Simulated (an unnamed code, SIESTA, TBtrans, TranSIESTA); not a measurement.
# Rh(111) with the stacking steps - - -: electron transport, part 3 of 4

A study of how the conductance of Rh(111) with the stacking steps - - - changes with the level of theory. The current runs along the third cell vector; the first and last atoms are layers of the leads.

SIESTA 5.4.2, TranSIESTA 5.4.2, TBtrans 5.4.2 and the unnamed code; PBE, numerical atomic orbitals (DZP), PseudoDojo norm-conserving files converted to PSML; other levels are named step by step (the session's first sound run).

So far, transmission at the Fermi level: step 4 (transmission at zero bias, case PBE, DZP) 1.44; step 5 (unnamed code, PBE, case plane waves) 1.43. Also open channels of the lead: step 4 1.78.

## 6. Self-consistent junction, 0 V, case two zetas on s and p semicore shells

This step: PBE, numerical atomic orbitals (DZP), PseudoDojo norm-conserving files converted to PSML; open system by non-equilibrium Green functions (TranSIESTA 5.4.2).

Changed here: two zetas on s and p semicore shells. A second zeta on the semicore shells lowers the energy and can shift d bands. The electrode was run again at this level first.

DEV.fdf reads:

```
SystemLabel DEV
NumberOfAtoms 15
NumberOfSpecies 1
%block ChemicalSpeciesLabel
  1 45 Rh
%endblock ChemicalSpeciesLabel
LatticeConstant 1.0 Ang
%block LatticeVectors
  2.708219 0.000000 0.000000
  1.354109 2.345386 0.000000
  0.000000 0.000000 33.168773
%endblock LatticeVectors
AtomicCoordinatesFormat Ang
%block AtomicCoordinatesAndAtomicSpecies
  0.000000 0.000000 1.105626 1
  1.354109 0.781795 3.316877 1
  2.708219 1.563591 5.528129 1
  0.000000 0.000000 7.739380 1
  1.354109 0.781795 9.950632 1
  2.708219 1.563591 12.161883 1
  1.354109 0.781795 14.373135 1
  0.000000 0.000000 16.584386 1
  2.708219 1.563591 18.795638 1
  0.000000 0.000000 21.006890 1
  1.354109 0.781795 23.218141 1
  2.708219 1.563591 25.429393 1
  0.000000 0.000000 27.640644 1
  1.354109 0.781795 29.851896 1
  2.708219 1.563591 32.063147 1
%endblock AtomicCoordinatesAndAtomicSpecies
XC.Functional GGA
XC.Authors PBE
PAO.BasisSize DZP
PAO.EnergyShift 0.01 Ry
PAO.SplitNorm 0.15
Mesh.Cutoff 300 Ry
ElectronicTemperature 300 K
Spin non-polarized
MaxSCFIterations 200
SCF.MustConverge true
SCF.DM.Tolerance 0.002
SCF.H.Tolerance 0.03 eV
TS.SCF.DM.Tolerance 0.0001
TS.SCF.H.Tolerance 2.205e-04 Ry
SCF.Mixer.Method Pulay
SCF.Mixer.Weight 0.05
SCF.Mixer.History 10
WriteMullikenPop 1
%block PAO.Basis
Rh 4
  n=4 0 2
    0.0 0.0
  n=5 0 2 P 1
    0.0 0.0
  n=4 1 2
    0.0 0.0
  n=4 2 2
    0.0 0.0
%endblock PAO.Basis
%block kgrid.MonkhorstPack
  10 0 0 0.0
  0 10 0 0.0
  0 0 2 0.0
%endblock kgrid.MonkhorstPack
%block TS.Elecs
  Left
  Right
%endblock TS.Elecs
%block TS.Elec.Left
  HS ELEC.TSHS
  DM-init bulk
  chemical-potential Left
  semi-inf-direction -A3
  electrode-position 1
  bulk true
  Eta 0.0001 eV
  Out-of-core true
  tbt.Out-of-core false
%endblock TS.Elec.Left
%block TS.Elec.Right
  HS ELEC.TSHS
  DM-init bulk
  chemical-potential Right
  semi-inf-direction +A3
  electrode-position end -1
  bulk true
  Eta 0.0001 eV
  Out-of-core true
  tbt.Out-of-core false
%endblock TS.Elec.Right
%block TS.ChemPots
  Left
  Right
%endblock TS.ChemPots
%block TS.ChemPot.Left
  mu V/2
  contour.eq
    begin
      C-Left
      T-Left
    end
%endblock TS.ChemPot.Left
%block TS.Contour.C-Left
  part circle
  from -100.0 eV + V/2 to -10 kT + V/2
  points 40
  method g-legendre
%endblock TS.Contour.C-Left
%block TS.Contour.T-Left
  part tail
  from prev to inf
  points 10
  method g-fermi
%endblock TS.Contour.T-Left
%block TS.ChemPot.Right
  mu -V/2
  contour.eq
    begin
      C-Right
      T-Right
    end
%endblock TS.ChemPot.Right
%block TS.Contour.C-Right
  part circle
  from -100.0 eV - V/2 to -10 kT - V/2
  points 40
  method g-legendre
%endblock TS.Contour.C-Right
%block TS.Contour.T-Right
  part tail
  from prev to inf
  points 10
  method g-fermi
%endblock TS.Contour.T-Right
TS.Elecs.Neglect.Principal true
TS.Contours.Eq.Pole 2.5 eV
%block TS.Contours.nEq
  neq
%endblock TS.Contours.nEq
%block TS.Contour.nEq.neq
  part line
  from -|V|/2 - 5 kT to |V|/2 + 5 kT
  delta 0.02 eV
  method mid-rule
%endblock TS.Contour.nEq.neq
Diag.ParallelOverK true
SaveElectrostaticPotential true
DM.UseSaveDM true
SolutionMethod transiesta
TS.Voltage 0 eV
TS.SCF.dQ.Converge false
TS.Contours.nEq.Eta 0.005 eV
```

Launch:

```bash
$ OMP_NUM_THREADS=1 mpirun -n 4 siesta DEV.fdf > semicore.scf0.out
```

Log:

```text
[...]
initatomlists: Number of atoms, orbitals, and projectors:     15   345   270
siesta: k-grid: Number of k-points = 116
ts: Voltage                                         =    0.0000 Volts
Attempting to read DM, EDM from TSDE file... Failed...
Attempting to read DM from file... Failed...
InitMesh: MESH = 30 x 30 x 360 = 324000
[...]
iscf     Eharris(eV)        E_KS(eV)     FreeEng(eV)     dDmax    Ef(eV) dHmax(eV)
[...]
ts-scf:   62   -55355.103563   -55355.105404   -55355.105404  0.000244 -4.353658  0.001586
[...]
ts-scf:   64   -55355.104877   -55355.109765   -55355.109765  0.000214 -4.353658  0.002395
ts-q:   152.551    50.550     0.451    50.550     0.449  0.786E-03
ts-scf:   65   -55355.110026   -55355.109921   -55355.109921  0.000093 -4.353658  0.001514
[...]
SCF Convergence by DM+H criterion
max |DM_out - DM_in|         :     0.0000928736
max |H_out - H_in|      (eV) :     0.0015136581
     Q(TS) - Q(dev)          :     0.0007857197
SCF cycle converged after 65 iterations
Total charge                  [Q]  :    255.00079
Excess charge                [dQ]  :  7.85720E-04
siesta:         Total =  -47863.089976
siesta:         Fermi =      -4.353658
Job completed
```

The open region is not held to a fixed charge; it ends 7.9e-4 electron over neutrality, which is small.

## 7. Transmission at zero bias, case two zetas on s and p semicore shells

This step: PBE, numerical atomic orbitals (DZP), PseudoDojo norm-conserving files converted to PSML; open system by non-equilibrium Green functions (TBtrans 5.4.2).

TBT.fdf reads:

```
TS.Voltage 0 eV
%block TBT.k
  18 0 0 0.0
  0 18 0 0.0
  0 0 1 0.0
%endblock TBT.k
%block TBT.Contour.line
  from -1.02 eV to 1.02 eV
  delta 0.04 eV
  method mid-rule
%endblock TBT.Contour.line
TBT.T.Bulk true
TBT.DOS.Gf true
TBT.T.Eig 0
TBT.Elecs.Eta 0.0001 eV
%include DEV.fdf
```

Launch:

```bash
$ OMP_NUM_THREADS=1 mpirun -n 4 tbtrans TBT.fdf > semicore.tbt0.out
```

Log:

```text
[set-up: chosen lines alone; mixer, timer, moment and ruler lines and repeats of a warning are left out throughout]
                           *  WELCOME TO TBtrans  *
reinit: Reading from file TBT.fdf
reinit: System Label: DEV
tbt: Number of transport k-points = 164
tbt: Electronic temperature (reference)             =  300.0000 K
tbt: No applied bias
tbt:           >> Electrodes <<
tbt: >> Left
tbt:   Chemical shift                               =    0.000000 eV
tbt:   Electronic temperature                       =  300.000000 K
[...]
tbt:   Electronic temperature                       =  300.000000 K
tbt:   Electrode self-energy imaginary Eta          =  0.1000E-03 eV
ts:              >> TBtrans contour <<
 Left principal cell is perfect!
 Right principal cell is perfect!
Region (9): [A]-device
  [ 4 -- 12 ]
  [ 1 -- 3 ]
  [ 4 -- 6 ]
  [ 13 -- 15 ]
  [ 10 -- 12 ]
Region (4): [TRI] device region
tbt: Estimated file size of DEV.TBT.nc: 11.113 MB
[...]
Currents (ensure entire Fermi function window):
Left -> Right, V [V] / I [A]:  0.00000     V /  0.00000     A
Left -> Right, V [V] / P [W]:  0.00000     V /  0.00000     W
```

One spin. Table of transmission by energy, zero at the Fermi level:

| energy (eV) | transmission |
| --- | --- |
| -1.000 | 1.18 |
| -0.960 | 1.22 |
| -0.880 | 1.19 |
| -0.840 | 1.17 |
| -0.800 | 1.19 |
| -0.720 | 1.21 |
| -0.680 | 1.25 |
| -0.640 | 1.28 |
| -0.560 | 1.33 |
| -0.520 | 1.40 |
| -0.440 | 1.51 |
| -0.400 | 1.43 |
| -0.360 | 1.43 |
| -0.280 | 1.41 |
| -0.240 | 1.41 |
| -0.200 | 1.37 |
| -0.120 | 1.32 |
| -0.080 | 1.35 |
| -0.040 | 1.39 |
| 0.000 | 1.44 |
| 0.040 | 1.44 |
| 0.080 | 1.48 |
| 0.120 | 1.54 |
| 0.200 | 1.51 |
| 0.240 | 1.51 |
| 0.280 | 1.51 |
| 0.360 | 1.34 |
| 0.400 | 1.30 |
| 0.440 | 1.28 |
| 0.520 | 1.03 |
| 0.560 | 0.878 |
| 0.640 | 0.724 |
| 0.680 | 0.679 |
| 0.720 | 0.577 |
| 0.800 | 0.508 |
| 0.840 | 0.494 |
| 0.880 | 0.487 |
| 0.960 | 0.507 |
| 1.000 | 0.502 |

The conductance is 1.42 G0, 1.0 % under that of the case PBE, DZP. Per area that is a resistance of 5.8e-4 Ω µm², or 0.120 fΩ m² once the contact resistance of the lead's 1.799 channels (thermal mean) is taken off.

## 8. The junction at zero bias, case basis TZP

This step: PBE, numerical atomic orbitals (TZP), PseudoDojo norm-conserving files converted to PSML; open system by non-equilibrium Green functions (TranSIESTA 5.4.2).

Changed here: basis TZP. A smaller basis is cheaper as a rule and a larger one more complete; the conductance shows what that is worth. The electrode was run again at this level first.

DEV.fdf, as its differences from that of step 6:

```diff
@@ -32,3 +32,3 @@
 XC.Authors PBE
-PAO.BasisSize DZP
+PAO.BasisSize TZP
 PAO.EnergyShift 0.01 Ry
@@ -48,13 +48,2 @@
 WriteMullikenPop 1
-%block PAO.Basis
-Rh 4
-  n=4 0 2
-    0.0 0.0
-  n=5 0 2 P 1
-    0.0 0.0
-  n=4 1 2
-    0.0 0.0
-  n=4 2 2
-    0.0 0.0
-%endblock PAO.Basis
 %block kgrid.MonkhorstPack
```

Launch:

```bash
$ OMP_NUM_THREADS=1 mpirun -n 4 siesta DEV.fdf > tzp.scf0.out
```

Log:

```text
[...]
initatomlists: Number of atoms, orbitals, and projectors:     15   375   270
siesta: k-grid: Number of k-points = 116
ts: Voltage                                         =    0.0000 Volts
Attempting to read DM, EDM from TSDE file... Failed...
Attempting to read DM from file... Failed...
InitMesh: MESH = 30 x 30 x 360 = 324000
[...]
iscf     Eharris(eV)        E_KS(eV)     FreeEng(eV)     dDmax    Ef(eV) dHmax(eV)
[...]
ts-scf:   30   -55332.622269   -55332.618165   -55332.618165  0.000397 -4.417245  0.006800
[...]
ts-scf:   32   -55332.629660   -55332.623074   -55332.623074  0.000151 -4.417245  0.001604
ts-q:   152.478    50.479     0.524    50.479     0.521  0.855E-03
ts-scf:   33   -55332.635469   -55332.629224   -55332.629224  0.000087 -4.417245  0.002746
[...]
SCF Convergence by DM+H criterion
max |DM_out - DM_in|         :     0.0000873869
max |H_out - H_in|      (eV) :     0.0027459681
     Q(TS) - Q(dev)          :     0.0008548644
SCF cycle converged after 33 iterations
Total charge                  [Q]  :    255.00085
Excess charge                [dQ]  :  8.54864E-04
siesta:         Total =  -47860.768788
siesta:         Fermi =      -4.417245
Job completed
```

The open region is not held to a fixed charge; it ends 8.5e-4 electron over neutrality, which is small.

## 9. Transmission at zero bias, case basis TZP

This step: PBE, numerical atomic orbitals (TZP), PseudoDojo norm-conserving files converted to PSML; open system by non-equilibrium Green functions (TBtrans 5.4.2).

TBT.fdf is that of step 7.

Launch:

```bash
$ OMP_NUM_THREADS=1 mpirun -n 4 tbtrans TBT.fdf > tzp.tbt0.out
```

Log:

```text
[set-up: chosen lines alone; mixer, timer, moment and ruler lines and repeats of a warning are left out throughout]
                           *  WELCOME TO TBtrans  *
reinit: Reading from file TBT.fdf
reinit: System Label: DEV
tbt: Number of transport k-points = 164
tbt: Electronic temperature (reference)             =  300.0000 K
tbt: No applied bias
tbt:           >> Electrodes <<
tbt: >> Left
tbt:   Chemical shift                               =    0.000000 eV
tbt:   Electronic temperature                       =  300.000000 K
[...]
tbt:   Electronic temperature                       =  300.000000 K
tbt:   Electrode self-energy imaginary Eta          =  0.1000E-03 eV
ts:              >> TBtrans contour <<
 Left principal cell is perfect!
 Right principal cell is perfect!
Region (9): [A]-device
  [ 4 -- 12 ]
  [ 1 -- 3 ]
  [ 4 -- 6 ]
  [ 13 -- 15 ]
  [ 10 -- 12 ]
Region (4): [TRI] device region
tbt: Estimated file size of DEV.TBT.nc: 12.071 MB
[...]
Currents (ensure entire Fermi function window):
Left -> Right, V [V] / I [A]:  0.00000     V /  0.00000     A
Left -> Right, V [V] / P [W]:  0.00000     V /  0.00000     W
```

One spin. Transmission against energy, zero at the Fermi level:

| energy (eV) | transmission |
| --- | --- |
| -1.000 | 1.19 |
| -0.920 | 1.24 |
| -0.880 | 1.20 |
| -0.800 | 1.22 |
| -0.720 | 1.22 |
| -0.640 | 1.29 |
| -0.600 | 1.30 |
| -0.520 | 1.41 |
| -0.440 | 1.52 |
| -0.360 | 1.44 |
| -0.320 | 1.45 |
| -0.240 | 1.42 |
| -0.160 | 1.35 |
| -0.120 | 1.34 |
| -0.040 | 1.40 |
| 0.000 | 1.44 |
| 0.040 | 1.46 |
| 0.120 | 1.54 |
| 0.160 | 1.49 |
| 0.240 | 1.47 |
| 0.320 | 1.44 |
| 0.360 | 1.35 |
| 0.440 | 1.29 |
| 0.520 | 1.02 |
| 0.600 | 0.781 |
| 0.640 | 0.706 |
| 0.720 | 0.553 |
| 0.800 | 0.478 |
| 0.880 | 0.477 |
| 0.920 | 0.469 |
| 1.000 | 0.499 |

The conductance is 1.44 G0, within 0.5 % of that of the case PBE, DZP. Per area that is a resistance of 5.7e-4 Ω µm², or 0.120 fΩ m² once the contact resistance of the lead's 1.815 channels (thermal mean) is taken off.

## 10. Self-consistent junction, 0 V, case basis DZ

This step: PBE, numerical atomic orbitals (DZ), PseudoDojo norm-conserving files converted to PSML; open system by non-equilibrium Green functions (TranSIESTA 5.4.2).

Changed here: basis DZ. A smaller basis is cheaper as a rule and a larger one more complete; the conductance shows what that is worth. The electrode was run again at this level first.

DEV.fdf, as its differences from that of step 8:

```diff
@@ -32,3 +32,3 @@
 XC.Authors PBE
-PAO.BasisSize TZP
+PAO.BasisSize DZ
 PAO.EnergyShift 0.01 Ry
```

Launch:

```bash
$ OMP_NUM_THREADS=1 mpirun -n 4 siesta DEV.fdf > dz.scf0.out
```

Log:

```text
[...]
initatomlists: Number of atoms, orbitals, and projectors:     15   240   270
siesta: k-grid: Number of k-points = 116
ts: Voltage                                         =    0.0000 Volts
Attempting to read DM, EDM from TSDE file... Failed...
Attempting to read DM from file... Failed...
InitMesh: MESH = 30 x 30 x 360 = 324000
[...]
iscf     Eharris(eV)        E_KS(eV)     FreeEng(eV)     dDmax    Ef(eV) dHmax(eV)
[...]
ts-scf:   14   -55348.024190   -55348.023753   -55348.023753  0.000054 -3.978890  0.005325
[...]
ts-scf:   16   -55348.018096   -55348.019368   -55348.019368  0.000082 -3.978890  0.005390
ts-q:   153.211    51.215    -0.212    51.215    -0.213  0.121E-02
ts-scf:   17   -55348.021207   -55348.020299   -55348.020299  0.000053 -3.978890  0.001185
[...]
SCF Convergence by DM+H criterion
max |DM_out - DM_in|         :     0.0000527457
max |H_out - H_in|      (eV) :     0.0011852393
     Q(TS) - Q(dev)          :     0.0012051990
SCF cycle converged after 17 iterations
Total charge                  [Q]  :    255.00121
Excess charge                [dQ]  :  1.20520E-03
siesta:         Total =  -47848.341637
siesta:         Fermi =      -3.978890
Job completed
```

The open region is not held to a fixed charge; it ends 0.0012 electron over neutrality, which is small.

## 11. Transmission at zero bias, case basis DZ

This step: PBE, numerical atomic orbitals (DZ), PseudoDojo norm-conserving files converted to PSML; open system by non-equilibrium Green functions (TBtrans 5.4.2).

TBT.fdf is that of step 9.

Launch:

```bash
$ OMP_NUM_THREADS=1 mpirun -n 4 tbtrans TBT.fdf > dz.tbt0.out
```

Log:

```text
[set-up: chosen lines alone; mixer, timer, moment and ruler lines and repeats of a warning are left out throughout]
                           *  WELCOME TO TBtrans  *
reinit: Reading from file TBT.fdf
reinit: System Label: DEV
tbt: Number of transport k-points = 164
tbt: Electronic temperature (reference)             =  300.0000 K
tbt: No applied bias
tbt:           >> Electrodes <<
tbt: >> Left
tbt:   Chemical shift                               =    0.000000 eV
tbt:   Electronic temperature                       =  300.000000 K
[...]
tbt:   Electronic temperature                       =  300.000000 K
tbt:   Electrode self-energy imaginary Eta          =  0.1000E-03 eV
ts:              >> TBtrans contour <<
 Left principal cell is perfect!
 Right principal cell is perfect!
Region (9): [A]-device
  [ 4 -- 12 ]
  [ 1 -- 3 ]
  [ 4 -- 6 ]
  [ 13 -- 15 ]
  [ 10 -- 12 ]
Region (4): [TRI] device region
tbt: Estimated file size of DEV.TBT.nc: 7.763 MB
[...]
Currents (ensure entire Fermi function window):
Left -> Right, V [V] / I [A]:  0.00000     V /  0.00000     A
Left -> Right, V [V] / P [W]:  0.00000     V /  0.00000     W
```

One spin. Table of transmission by energy, zero at the Fermi level:

| energy (eV) | transmission |
| --- | --- |
| -1.000 | 1.40 |
| -0.920 | 1.41 |
| -0.880 | 1.37 |
| -0.800 | 1.41 |
| -0.720 | 1.46 |
| -0.640 | 1.48 |
| -0.600 | 1.51 |
| -0.520 | 1.63 |
| -0.440 | 1.63 |
| -0.360 | 1.66 |
| -0.320 | 1.64 |
| -0.240 | 1.56 |
| -0.160 | 1.46 |
| -0.120 | 1.50 |
| -0.040 | 1.54 |
| 0.000 | 1.59 |
| 0.040 | 1.63 |
| 0.120 | 1.63 |
| 0.160 | 1.55 |
| 0.240 | 1.57 |
| 0.320 | 1.35 |
| 0.360 | 1.31 |
| 0.440 | 1.18 |
| 0.520 | 0.893 |
| 0.600 | 0.670 |
| 0.640 | 0.669 |
| 0.720 | 0.557 |
| 0.800 | 0.453 |
| 0.880 | 0.479 |
| 0.920 | 0.508 |
| 1.000 | 0.492 |

The conductance is 1.58 G0, 10 % over that of the case PBE, DZP. Per area that is a resistance of 5.2e-4 Ω µm², or 0.0984 fΩ m² once the contact resistance of the lead's 1.952 channels (thermal mean) is taken off.

## 12. Self-consistent junction, 0 V, case energy shift 0.02 Ry

This step: PBE, numerical atomic orbitals (DZP), PseudoDojo norm-conserving files converted to PSML; open system by non-equilibrium Green functions (TranSIESTA 5.4.2).

Changed here: energy shift 0.02 Ry. The energy shift sets how far the orbitals reach: a smaller one gives longer tails, which matter for tunnelling. The electrode was run again at this level first.

DEV.fdf, as its differences from that of step 10:

```diff
@@ -32,4 +32,4 @@
 XC.Authors PBE
-PAO.BasisSize DZ
-PAO.EnergyShift 0.01 Ry
+PAO.BasisSize DZP
+PAO.EnergyShift 0.02 Ry
 PAO.SplitNorm 0.15
```

Launch:

```bash
$ OMP_NUM_THREADS=1 mpirun -n 4 siesta DEV.fdf > short.scf0.out
```

Log:

```text
[...]
initatomlists: Number of atoms, orbitals, and projectors:     15   285   270
siesta: k-grid: Number of k-points = 116
ts: Voltage                                         =    0.0000 Volts
Attempting to read DM, EDM from TSDE file... Failed...
Attempting to read DM from file... Failed...
InitMesh: MESH = 30 x 30 x 360 = 324000
[...]
iscf     Eharris(eV)        E_KS(eV)     FreeEng(eV)     dDmax    Ef(eV) dHmax(eV)
[...]
ts-scf:   18   -55331.573038   -55331.560829   -55331.560829  0.000119 -3.338805  0.005384
[...]
ts-scf:   20   -55331.549666   -55331.556887   -55331.556887  0.000065 -3.338805  0.003112
ts-q:   152.619    50.618     0.382    50.618     0.381  0.612E-03
ts-scf:   21   -55331.547204   -55331.552078   -55331.552078  0.000048 -3.338805  0.001599
[...]
SCF Convergence by DM+H criterion
max |DM_out - DM_in|         :     0.0000479904
max |H_out - H_in|      (eV) :     0.0015987975
     Q(TS) - Q(dev)          :     0.0006117184
SCF cycle converged after 21 iterations
Total charge                  [Q]  :    255.00061
Excess charge                [dQ]  :  6.11718E-04
siesta:         Total =  -47846.254833
siesta:         Fermi =      -3.338805
Job completed
```

The open region is not held to a fixed charge; it ends 6.1e-4 electron over neutrality, which is small.

[end of part 3 of 4]

[Logs are printed without paths, hosts, clocks, repeated set-up lines and the standing remarks that a program may print on its own settings, such as how far it seeks lower states.]

[Hosts, paths, dates, database ids (printed as entryN), source tags and the programs' standing remarks are cut or masked in the printed files.]

[The hand estimate by Mott's formula is printed only where it lies within 25 % of the full integral.]
